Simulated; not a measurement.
Computed results, one entry a study.

Random wurtzite alloy of AlN and GaN (72 atoms): cheaper and dearer calculations compared. The cell holds 72 atoms: 18 Ga, 36 N and 18 Al. Its edges and angles: a = 9.451 Å, b = 9.452 Å, c = 10.167 Å, α = 90.0°, β = 90.0°, γ = 120.0°. It derives from AlN (wurtzite) and GaN, repeated 3×3×2. wurtzite AlN, 3 x 3 x 2 conventional cells, 18 of 36 Al sites given to Ga at random (x = 0.500), lattice by Vegard's rule (a = 3.151 A, c = 5.083 A); not relaxed, displaced by a Gaussian of 0.02 A. The calculation used Kohn-Sham DFT, PBE, PAW (set soft_2), plane waves (and 3 further levels or steps), with cutoff 420 eV, 1×1×1 k-mesh, fixed occupations in one of its runs. The free energy per atom is -1272.9503 eV/atom. The density is 4.739 g/cm³. The pressure is 5.511 GPa and the r.m.s. force component is 0.5859 eV/Å. The spacing of highest filled and lowest empty level is 2.896 eV. The wall time of the 5 DFT runs is 5 min. It took 5 runs, 5 min in all on 4 threads of Arm Neoverse V2, shared host (the runs of this entry). No finished run tests a higher cutoff or a denser k-mesh on its own, so convergence there is open. Of the numerical variants, cutoff 300 eV (5.3 %) lies over 1 %. Among the changes of functional, dispersion, potentials or spin set against this reference, functional r2SCAN (500 eV) moves the forces most, by 24 meV/Å r.m.s. (4.1 %). One k-point samples the zone, so gaps and level spacings can miss the band edges. The geometry was built by rule, was displaced at random and isn't relaxed at this level: its force components are 0.59 eV/Å r.m.s. The host structure and its lattice constant were typed by rule, without a check against the phase diagram.

[Hosts, paths, dates, database ids (printed as entryN), source tags and the programs' standing remarks are cut or masked in the printed files.]
